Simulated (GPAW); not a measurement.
# C chain with one Pt atom in line: current against bias, fitted and tested on a withheld row

System: C chain with one Pt atom in line, 12 C and 1 Pt in the cell. Cell as run: a = 9.000, b = 9.000, c = 17.711 Å, angles 90.0, 90.0, 90.0°, 13 atoms. From the study “Ballistic transport through a C chain with one Pt atom in line, cheap and dear”.

Method: GPAW LCAO, PAW setups; Landauer transmission from Green's functions with principal layers (ASE), zero bias; GPAW LCAO, PAW setups; Landauer transmission from Green's functions with principal layers (ASE), zero bias (GPAW 26.7.0). Settings shared by all rows: DZP basis, PBE, grid spacing 0.2 Å, smearing width 0.1 eV, energies (-2, 2, 0.05) eV, broadening 0.0001 eV, 1×1×4 SCF mesh, 22 k-points along the leads, period 5.12 Å, temperature 77 K. The geometry was built from estimated bond lengths and not relaxed, so the numbers describe this model structure. The run had no spin polarisation, so a magnetic state, which chains and small molecules with open shells often have, wasn't tested. Spin-orbit coupling is left out, which matters for the heavy atoms here. The currents use the zero-bias T(E) throughout, which holds only while the bias is small against the distance to the nearest feature.

Current through one cell, from the zero-bias transmission. not self-consistent under bias; the bias window is split evenly.

The table, with one value held back:

| bias (V) | current (μA) |
| --- | --- |
| 0.1 | 12.1 |
| 0.2 | 24.1 |
| 0.5 | 60.3 |
| 1 | 120.5 |
| 1.5 | ? |
| 2 | 239.8 |

**Question.** Choose a law, fit it, and give the withheld current (bias = 1.5 V).

**Law.** With a transmission fixed at zero bias and a window split evenly, the current is odd in the bias: the first term is the conductance and the next ones follow the change of the transmission across the window. In symbols, I = c1 V + c3 V³ + c5 V⁵, with current in μA.

**Fit.** Least squares on 5 rows gives c1 = 120.623, c3 = -0.10309 and c5 = -0.019391.

```
bias (V)  computed     fit  computed − fit
     0.1      12.1   12.06            0.04
     0.2      24.1   24.12           -0.02
     0.5      60.3   60.30            0.00
       1     120.5  120.50            0.00
       2     239.8  239.80            0.00
```

In this fit the linear term is a conductance of 1.56 G₀ (G₀ = 77.48 μS).

**Prediction.** At bias = 1.5 V the law predicts 180.44 μA. The computed value is 180.3 μA, 0.14 below the prediction (0.1 % of it). The row lies between fitted rows, so this is an interpolation. The miss is 7 times the rms residual of the fit, 0.02.

Cost of the run (GPAW, transmission, PBE, LCAO, PtC12, 13 atoms, k-mesh 1×1×4, basis dzp, transverse mesh 1×1): 24 s of wall time on 1 thread of Arm Neoverse V2, shared host.

[Logs are printed without paths, hosts, clocks, repeated set-up lines and the standing remarks that a program may print on its own settings, such as how far it seeks lower states.]

[Hosts, paths, dates, database ids (printed as entryN), source tags and the programs' standing remarks are cut or masked in the printed files.]
